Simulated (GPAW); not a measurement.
## W chain with two Al atoms in line: current against bias, fitted and tested on a withheld row

System: W chain with two Al atoms in line, 16 W and 2 Al in the cell. Cell as run: a = 9.000, b = 9.000, c = 40.665 Å, angles 90.0, 90.0, 90.0°, 18 atoms. From the study “Geometry or basis: what sets the conductance of a W chain with two Al atoms in line”.

Method: GPAW LCAO, PAW setups; relaxation of the junction within the symmetry of its start, lead ends held; GPAW LCAO, PAW setups; Landauer transmission from Green's functions with principal layers (ASE), zero bias (GPAW 26.7.0). Settings shared by all rows: DZP basis, PBE, grid spacing 0.2 Å, smearing width 0.1 eV, energies (-2, 2, 0.025) eV, broadening 0.0001 eV, 1×1×2 SCF mesh, 10 k-points along the leads, period 11.25 Å, temperature 300 K. The leads kept an estimated spacing and the cell its length, so the junction may be under some tension or compression. The geometry comes from the orbital basis, which tends to overbind, and kept the symmetry of the start, so a structure of lower symmetry may lie lower. The run had no spin polarisation, so a magnetic state, which chains and small molecules with open shells often have, wasn't tested. Spin-orbit coupling is left out, which matters for the heavy atoms here. The currents use the zero-bias T(E) throughout, which holds only while the bias is small against the distance to the nearest feature.

Current through one cell, from the zero-bias transmission. not self-consistent under bias; the bias window is split evenly.

The table, with one value held back:

| bias (V) | current (μA) |
| --- | --- |
| 0.1 | 18.0 |
| 0.2 | 35.6 |
| 0.5 | 83.0 |
| 1 | 144.3 |
| 1.5 | ? |
| 2 | 244.1 |

**Question.** Choose a law, fit it, and give the withheld current (bias = 1.5 V).

**Law.** With a transmission fixed at zero bias and a window split evenly, the current is odd in the bias: the first term is the conductance and the next ones follow the change of the transmission across the window. In symbols, I = c1 V + c3 V³ + c5 V⁵, with current in μA.

**Fit.** Least squares on 5 rows gives c1 = 176.092, c3 = -37.978 and c5 = 6.1168.

| bias (V) | computed | fit | computed − fit |
| --- | --- | --- | --- |
| 0.1 | 18.0 | 17.57 | 0.43 |
| 0.2 | 35.6 | 34.92 | 0.68 |
| 0.5 | 83.0 | 83.49 | -0.49 |
| 1 | 144.3 | 144.23 | 0.07 |
| 2 | 244.1 | 244.10 | 0.00 |

In this fit the linear term is a conductance of 2.27 G₀ (G₀ = 77.48 μS).

**Prediction.** At bias = 1.5 V the law predicts 182.41 μA. The computed value is 194.7 μA, 12.29 above the prediction (6.7 % of it). The row lies between fitted rows, so this is an interpolation. The miss is 29 times the rms residual of the fit, 0.42.

So the prediction fails: the law follows the fitted rows but not this one.

Cost of the run (GPAW, transmission, PBE, LCAO, AlW8, 18 atoms, k-mesh 1×1×2, basis dzp, transverse mesh 1×1): 4.7 min of wall time on 1 thread of Arm Neoverse V1, shared host.

[Hosts, paths, dates, database ids (printed as entryN), source tags and the programs' standing remarks are cut or masked in the printed files.]
